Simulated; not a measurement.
## PbO (model cell, started as zinc blende): a soft mode frozen in

Wanted: the energy along a soft mode of PbO (model cell, started as zinc blende) and the structure at the end.

Method: DFT PBEsol, scalar-relativistic, plane waves, PAW.

Most raw output is cut from this account.

The structure was built from a prototype and need not be the compound's stable phase.

**1. Starting point**

The structure is cubic, space group F-43m (No. 216). The conventional cell has a = 5.572 Å, b = 5.572 Å, c = 5.572 Å, α = 90.00°, β = 90.00°, γ = 90.00°. Pb has 4 O at 2.41 Å nearest. Nearest to O lie 4 Pb at 2.41 Å. Farther neighbours and most contacts between anions are not listed.

**2. Response at finite wavevector**

The cell comes from relaxations at this level that are not shown. Stability and thermal properties need the whole zone. Linear response on a 4×4×4 q mesh gives force constants as far as a supercell of that size would, and the tensors from the zone-centre run are typed in so that the long-range dipole term is interpolated apart.

File input.yaml:

```yaml
crystal:
  lattice:
    - [0.0, 2.7862023436, 2.7862023436]
    - [2.7862023436, 0.0, 2.7862023436]
    - [2.7862023436, 2.7862023436, 0.0]
  atoms:
    - { symbol: Pb, position: [0.0, 0.0, 0.0] }
    - { symbol: O, position: [0.25, 0.25, 0.25] }
kpoints:
  mp_grid: { grid: [12, 12, 12] }
hamiltonian:
  xc: pbesol
scf:
  occupations: { method: fixed }
output:
  eigenvalues: true
phonons:
  method: dfpt
  qmesh: [4, 4, 4]
  temperatures: { t_max: 1000, t_step: 50 }
  qpath:
    path:
      - [[0.0, 0.0, 0.0], [-0.5, -0.5, 0.0], [-0.375, -0.375, 0.25]]
      - [[-0.375, 0.0, 0.375], [0.0, 0.0, 0.0], [0.0, 0.0, 0.5], [-0.5, -0.25, 0.25], [-0.5, -0.5, 0.0]]
    npoints: 10
  non_analytic_term:
    high_frequency_dielectric_tensor: [[8.7173, 0.0, 0.0], [0.0, 8.7173, 0.0], [0.0, 0.0, 8.7173]]
    born_effective_charges:
      - { species: Pb, tensor: [[2.1253, 0.0, 0.0], [0.0, 2.1253, 0.0], [0.0, 0.0, 2.1253]] }
      - { species: O, tensor: [[-2.1253, 0.0, 0.0], [0.0, -2.1253, 0.0], [0.0, 0.0, -2.1253]] }
    source: "zone-centre run at this cell"
```

Launch:

```console
dft run input.yaml --threads 4 --pin off --max-ram 7168MiB --backend cpu --events-out ev --progress --plain --runs-dir out
```

Wall time 2 min (4 threads of Intel Xeon 6975P-C (Granite Rapids), shared host); peak memory 2.5 GiB; 7.6 min of CPU time.

This step gave:

```yaml
gap_on_the_k_mesh: 0.3120 eV
volume_per_atom: 21.63 Å³
sum_rule_residual_before_enforcement: 3.15e-5 eV/Å²
lowest_frequency_on_the_path: -140.6 cm⁻¹
point_group: -43m
highest_frequency_on_the_path_or_at_a_solved_wavevector: 348 cm⁻¹
highest_optical_mode_at_the_zone_centre_no_lo_to_term: 252.4 cm⁻¹
lowest_optical_zone_centre_mode: 252.4 cm⁻¹
lowest_mode_on_the_q_mesh_acoustic_modes_at_gamma_apart: -140.6 cm⁻¹
```

Frequencies (cm⁻¹) solved at each irreducible wavevector; negative means imaginary. Frequencies by wavevector, by row:

| q in reciprocal lattice units | star | mode 1 | mode 2 | mode 3 | mode 4 | mode 5 | mode 6 |
| --- | --- | --- | --- | --- | --- | --- | --- |
| 0 0 0 | 1 | 0 | 0 | 0 | 252.4 | 252.4 | 252.4 |
| 0 0 0.25 | 8 | -1.4 | -1.4 | 73 | 234.4 | 234.4 | 318.7 |
| 0 0 -0.5 | 4 | 13.7 | 13.7 | 120.7 | 207.5 | 207.5 | 305.7 |
| 0 0.25 0.25 | 6 | -56 | -56 | 82.3 | 168.7 | 168.7 | 346.6 |
| 0 0.25 -0.5 | 24 | -73.1 | -64.2 | 113.2 | 124.9 | 140.5 | 329.9 |
| 0 0.25 -0.25 | 12 | -58.2 | 4.8 | 99.3 | 144.4 | 203.4 | 320.5 |
| 0 -0.5 -0.5 | 3 | -140.6 | -140.6 | 97.1 | 97.1 | 118.6 | 344.1 |
| 0.25 -0.5 -0.25 | 6 | -119.8 | -90.2 | 104.8 | 114.9 | 118.7 | 323.4 |

Interpolated from a 4×4×4 q mesh, with the LO-TO term (at Γ the limit along the path; where Γ stands inside the path, tables give the limit on arrival). The phonon branches at the labelled points (cm⁻¹):

| point | branch 1 | branch 2 | branch 3 | branch 4 | branch 5 | branch 6 |
| --- | --- | --- | --- | --- | --- | --- |
| Γ | 0 | 0 | 0 | 252 | 252 | 322 |
| halfway | -56 | -56 | 82 | 169 | 169 | 347 |
| X | -141 | -141 | 97 | 97 | 119 | 344 |
| halfway | -136 | -125 | 99 | 102 | 119 | 340 |
| U | -130 | -84 | 104 | 120 | 123 | 333 |
| jump to K | -130 | -84 | 104 | 120 | 123 | 333 |
| halfway | -13 | 12 | 83 | 194 | 231 | 316 |
| Γ | 0 | 0 | 0 | 252 | 252 | 322 |
| halfway | -1 | -1 | 73 | 234 | 234 | 319 |
| L | 14 | 14 | 121 | 208 | 208 | 306 |
| halfway | -74 | -20 | 116 | 128 | 170 | 322 |
| W | -120 | -90 | 105 | 115 | 119 | 323 |
| halfway | -129 | -118 | 100 | 106 | 119 | 335 |
| X | -141 | -141 | 97 | 97 | 119 | 344 |

Symmetry leaves 8 wavevectors to solve. The lowest mode among them, the acoustic zeros apart, lies at q = (0, -0.5, -0.5) and is imaginary, 140.6i cm⁻¹, so the energy falls along it.

**3. The mode frozen in, largest atomic shift 0 Å**

The mode followed lies at q = (0, -0.5, -0.5) with frequency 140.6i cm⁻¹ and is 2-fold degenerate, the softest among the wavevectors solved. At small amplitude the distorted cell has space group no. 31 by a symmetry search on the positions. The undistorted cell that holds it gives the zero of energy on the same k mesh.

System of this step: PbO (model cell, started as zinc blende). It takes space group F-43m (No. 216, cubic). Conventional cell: a = 5.572 Å, b = 5.572 Å, c = 5.572 Å, α = 90.00°, β = 90.00°, γ = 90.00°. Pb has 4 O at 2.41 Å nearest. Nearest to O lie 4 Pb at 2.41 Å. Farther neighbours and most contacts between anions are not listed.

File input.yaml:

```yaml
crystal:
  lattice:
    - [0.0, -2.7862023436, -2.7862023436]
    - [0.0, 2.7862023436, -2.7862023436]
    - [5.5724046872, 0.0, 0.0]
  atoms:
    - { symbol: Pb, position: [0.5, 0.5, 0.5] }
    - { symbol: Pb, position: [0.0, 0.0, 0.0] }
    - { symbol: O, position: [0.0, 0.5, 0.75] }
    - { symbol: O, position: [0.5, 0.0, 0.25] }
kpoints:
  mp_grid: { grid: [8, 8, 6] }
hamiltonian:
  xc: pbesol
scf:
  occupations: { method: gaussian, width: 0.02 }
output:
  forces: true
  stress: true
  eigenvalues: true
```

The job ended after 1.6 s (4 threads; peak memory 0.47 GiB).

Numbers from this step:

| Item | Value |
| --- | --- |
| pressure | -0.004126 GPa |
| gap on the k-mesh | 0.3119 eV |
| energy from the undistorted cell | 0 meV/atom |

At this level the gap is 0.31 eV on the k-mesh of the self-consistent run, which can miss the band edges.

**4. The mode frozen in, largest atomic shift 0.32 Å**

The atoms are moved along the unstable eigenvector, the largest shift by 0.32 Å, with the cell fixed.

input.yaml, the sections that differ from step 3:

```yaml
crystal:
  lattice:
    - [0.0, -2.7862023436, -2.7862023436]
    - [0.0, 2.7862023436, -2.7862023436]
    - [5.5724046872, 0.0, 0.0]
  atoms:
    - { symbol: Pb, position: [0.5062523343, 0.5, 0.5] }
    - { symbol: Pb, position: [-0.0062523343, 0.0, 0.0] }
    - { symbol: O, position: [0.0812123967, 0.5, 0.75] }
    - { symbol: O, position: [0.4187876033, 0.0, 0.25] }
# kpoints, hamiltonian, scf, output: as in step 3
```

Elapsed: 2.3 s, on 4 threads; peak memory 0.53 GiB.

Numbers from this step:

- pressure: 0.3720 GPa
- gap on the k-mesh: 0.7489 eV
- energy from the undistorted cell: -12.80 meV/atom

The energy, extrapolated to zero smearing, is -12.80 meV/atom against the undistorted cell.

The run ends at a pressure of 0.37 GPa, with forces up to 0.73 eV/Å.

**5. Energy along the mode, all amplitudes (two of the runs are shown above)**

An imaginary frequency means negative curvature, so the energy should fall and then rise again as anharmonic terms take over.

Numbers from this step:

* depth at the lowest point sampled: 12.80 meV/atom
* largest atomic shift at that point: 0.32 Å

The energy from the parent by largest atomic shift:

| largest atomic shift (Å) | energy from the parent (meV/atom) |
| --- | --- |
| 0.000 | 0 |
| 0.040 | -0.5 |
| 0.080 | -1.93 |
| 0.140 | -5.37 |
| 0.220 | -10.6 |
| 0.320 | -12.8 |
| 0.450 | 5.14 |

Displacement at unit largest shift by atom:

| atom | x (Å) | y (Å) | z (Å) | size |
| --- | --- | --- | --- | --- |
| Pb1 | 0.000 | -0.054 | -0.054 | 0.076 |
| Pb2 | 0.000 | 0.054 | 0.054 | 0.076 |
| O3 | 0.000 | -0.707 | -0.707 | 1.000 |
| O4 | 0.000 | 0.707 | 0.707 | 1.000 |

The lowest of the steps tried is at 0.32 Å, 12.8 meV/atom below the parent; the bottom of the well need not coincide with a step.

**6. Relaxing from the distorted cell**

Starting from the lowest point found, all atoms and the cell are let go, so that strain and other modes of the same symmetry can join in.

input.yaml: that of step 4 with these lines changed.

```diff
@@ -15,3 +15,3 @@
 scf:
-  occupations: { method: gaussian, width: 0.02 }
+  occupations: { method: fixed }
 output:
@@ -20 +20,6 @@
   eigenvalues: true
+relax:
+  adjacent_minimum: "off"
+  f_tol: 0.002
+  max_steps: 120
+  cell: { stress_tol: 0.03 }
```

Wall time 91 s (4 threads); peak memory 0.64 GiB.

Step by step (22 of 37):

| step | energy less that of the first step (eV) | largest force component (eV/Å) | pressure (GPa) | volume (Å³) |
| --- | --- | --- | --- | --- |
| 1 | 0.0000 | 0.4825 | 0.37 | 86.52 |
| 3 | -0.1843 | 0.2306 | -0.96 | 82.39 |
| 4 | -0.3055 | 0.2227 | -0.04 | 79.14 |
| 6 | -0.4963 | 0.1462 | -0.25 | 77.42 |
| 8 | -0.5656 | 0.0392 | 0.09 | 78.70 |
| 10 | -0.6576 | 0.1782 | -0.41 | 76.83 |
| 11 | -0.7153 | 0.2905 | 0.58 | 75.24 |
| 13 | -0.5436 | 1.1111 | 9.79 | 70.74 |
| 15 | -0.8063 | 0.0006 | -0.31 | 74.96 |
| 16 | -0.8074 | 0.0041 | -0.02 | 74.61 |
| 18* | -0.8575 | 0.0057 | 0.70 | 74.54 |
| 20 | -0.8881 | 0.0746 | -0.56 | 78.47 |
| 22 | -0.8898 | 0.0017 | -0.07 | 78.16 |
| 23 | -0.8900 | 0.0005 | 0.00 | 78.09 |
| 25 | -0.9116 | 0.0011 | 0.17 | 79.28 |
| 27 | -0.9104 | 0.0003 | -0.01 | 80.17 |
| 28* | -0.9168 | 0.0006 | 0.03 | 80.17 |
| 30 | -0.9161 | 0.0018 | 0.00 | 80.76 |
| 32 | -0.9161 | 0.0013 | -0.01 | 80.78 |
| 34 | -0.9161 | 0.0010 | 0.00 | 80.75 |
| 35* | -0.9175 | 0.0008 | 0.01 | 80.75 |
| 37* | -0.9176 | 0.0003 | 0.00 | 80.83 |

Relaxation steps marked * repeat the geometry before them on a plane-wave basis chosen anew for their cell, so energy and pressure can jump there. Other such steps can lie between the rows shown. Relaxation steps 13, 21, 33 were tried and not accepted.

The run keeps the 4 symmetry operations that it works with, so distortions that break them were not tested.

| cell as run | before | after | change |
| --- | --- | --- | --- |
| a (Å) | 3.940 | 5.084 | +29.0 % |
| b (Å) | 3.940 | 3.962 | +0.6 % |
| c (Å) | 5.572 | 4.013 | -28.0 % |
| volume (Å³/atom) | 21.63 | 20.21 | -6.6 % |

The atoms that moved most (Å, as changes of fractional coordinates times the final cell):

| atom | dx | dy | dz | length |
| --- | --- | --- | --- | --- |
| O4 | 0.502 | 0.616 | 0.616 | 1.006 |
| O3 | 0.502 | -0.616 | -0.616 | 1.006 |
| Pb1 | -0.502 | 0.084 | 0.084 | 0.515 |
| Pb2 | -0.502 | -0.084 | -0.084 | 0.515 |

Final coordinates:

```xyz
4
Lattice="0.0000 -3.5948 -3.5948 0.0000 2.8019 -2.8019 4.0126 0.0000 0.0000" Properties=species:S:1:pos:R:3 pbc="T T T"
Pb    1.5047   -0.3353   -3.1372
Pb   -0.5016   -0.0611   -0.0611
O     3.5110    0.4926   -2.3094
O     1.5047   -0.8890   -0.8890
```

This step gave:

```
pressure          : 0.004673 GPa
gap on the k-mesh : 1.231 eV
volume per atom   : 20.21 Å³
```

The distorted start has space group Pmn2_1; the relaxation ends in Pmmn.

**7. The new phase in its own primitive cell**

The relaxed structure is symmetrised, reduced to its primitive cell and relaxed tightly, as its phonons need.

File input.yaml:

```yaml
crystal:
  lattice:
    - [3.9624906627, 0.0, 0.0]
    - [0.0, 4.0125519971, 0.0]
    - [0.0, 0.0, 5.0837505618]
  atoms:
    - { symbol: Pb, position: [0.5, 0.0, 0.2330014468] }
    - { symbol: Pb, position: [0.0, 0.5, 0.7669985532] }
    - { symbol: O, position: [0.5, 0.5, 0.002701297] }
    - { symbol: O, position: [0.0, 0.0, 0.997298703] }
kpoints:
  mp_grid: { grid: [6, 6, 6] }
hamiltonian:
  xc: pbesol
scf:
  occupations: { method: fixed }
output:
  forces: true
  stress: true
  eigenvalues: true
relax:
  adjacent_minimum: "off"
  f_tol: 0.001
  max_steps: 60
  cell: { stress_tol: 0.01 }
```

Wall time 14 s (4 threads); peak memory 0.5 GiB; 51 s of CPU time.

Relaxation path:

| step | energy less that of the first step (eV) | largest force component (eV/Å) | pressure (GPa) | volume (Å³) |
| --- | --- | --- | --- | --- |
| 1 | 0.0000 | 0.0007 | 0.00 | 80.83 |
| 2 | 0.0001 | 0.0020 | 0.00 | 80.87 |
| 3 | 0.0004 | 0.0201 | -0.08 | 80.99 |
| 4 | 0.0001 | 0.0033 | 0.01 | 80.90 |
| 5 | 0.0002 | 0.0034 | -0.02 | 80.94 |
| 6 | 0.0001 | 0.0000 | 0.00 | 80.89 |
| 7* | -0.0001 | 0.0000 | 0.00 | 80.89 |
| 8 | 0.0000 | 0.0002 | 0.00 | 80.90 |
| 9 | 0.0000 | 0.0005 | 0.00 | 80.90 |
| 10* | -0.0001 | 0.0006 | 0.00 | 80.90 |
| 11 | 0.0000 | 0.0063 | -0.03 | 80.92 |
| 12 | 0.0000 | 0.0001 | 0.00 | 80.90 |
| 13 | -0.0001 | 0.0005 | 0.00 | 80.90 |
| 14* | -0.0001 | 0.0005 | 0.00 | 80.90 |

Relaxation steps marked * repeat the geometry before them on a plane-wave basis chosen anew for their cell, so energy and pressure can jump there. Relaxation steps 3, 11 were tried and not accepted.

Forces are held to the 8 operations that the run works with; a distortion that breaks them can't arise in this run.

| conventional cell, symmetrised | before | after | change |
| --- | --- | --- | --- |
| a (Å) | 3.962 | 3.982 | +0.5 % |
| b (Å) | 4.013 | 3.992 | -0.5 % |
| c (Å) | 5.084 | 5.089 | +0.1 % |
| volume (Å³/atom) | 20.21 | 20.22 | +0.1 % |

The atoms that moved most (Å, as changes of fractional coordinates times the final cell):

| atom | dx | dy | dz | length |
| --- | --- | --- | --- | --- |
| O4 | 0.000 | 0.000 | 0.011 | 0.011 |
| O3 | 0.000 | 0.000 | -0.011 | 0.011 |

Final coordinates:

```cif
data_structure
_symmetry_space_group_name_H-M 'P 1'
_symmetry_Int_Tables_number 1
_cell_length_a 3.9821
_cell_length_b 3.9921
_cell_length_c 5.0888
_cell_angle_alpha 90.000
_cell_angle_beta 90.000
_cell_angle_gamma 90.000
_cell_volume 80.90
loop_
_atom_site_label
_atom_site_type_symbol
_atom_site_fract_x
_atom_site_fract_y
_atom_site_fract_z
_atom_site_occupancy
Pb1 Pb 0.50000 0.00000 0.23283 1
Pb2 Pb 0.00000 0.50000 0.76717 1
O3 O 0.50000 0.50000 0.00053 1
O4 O 0.00000 0.00000 0.99947 1
```

This step gave:

```yaml
pressure: -1.06e-4 GPa
gap_on_the_k_mesh: 1.250 eV
volume_per_atom: 20.22 Å³
direct_gap_on_mesh: 2.209 eV
```

The largest force component left is 0.45 meV/Å and the pressure is 0.000 GPa, within the tolerances set. The cell now holds 20.22 Å³/atom.

(Part 1 of 2 ends here.)

[Logs are printed without paths, hosts, clocks, repeated set-up lines and the standing remarks that a program may print on its own settings, such as how far it seeks lower states.]

[Hosts, paths, dates, database ids (printed as entryN), source tags and the programs' standing remarks are cut or masked in the printed files.]
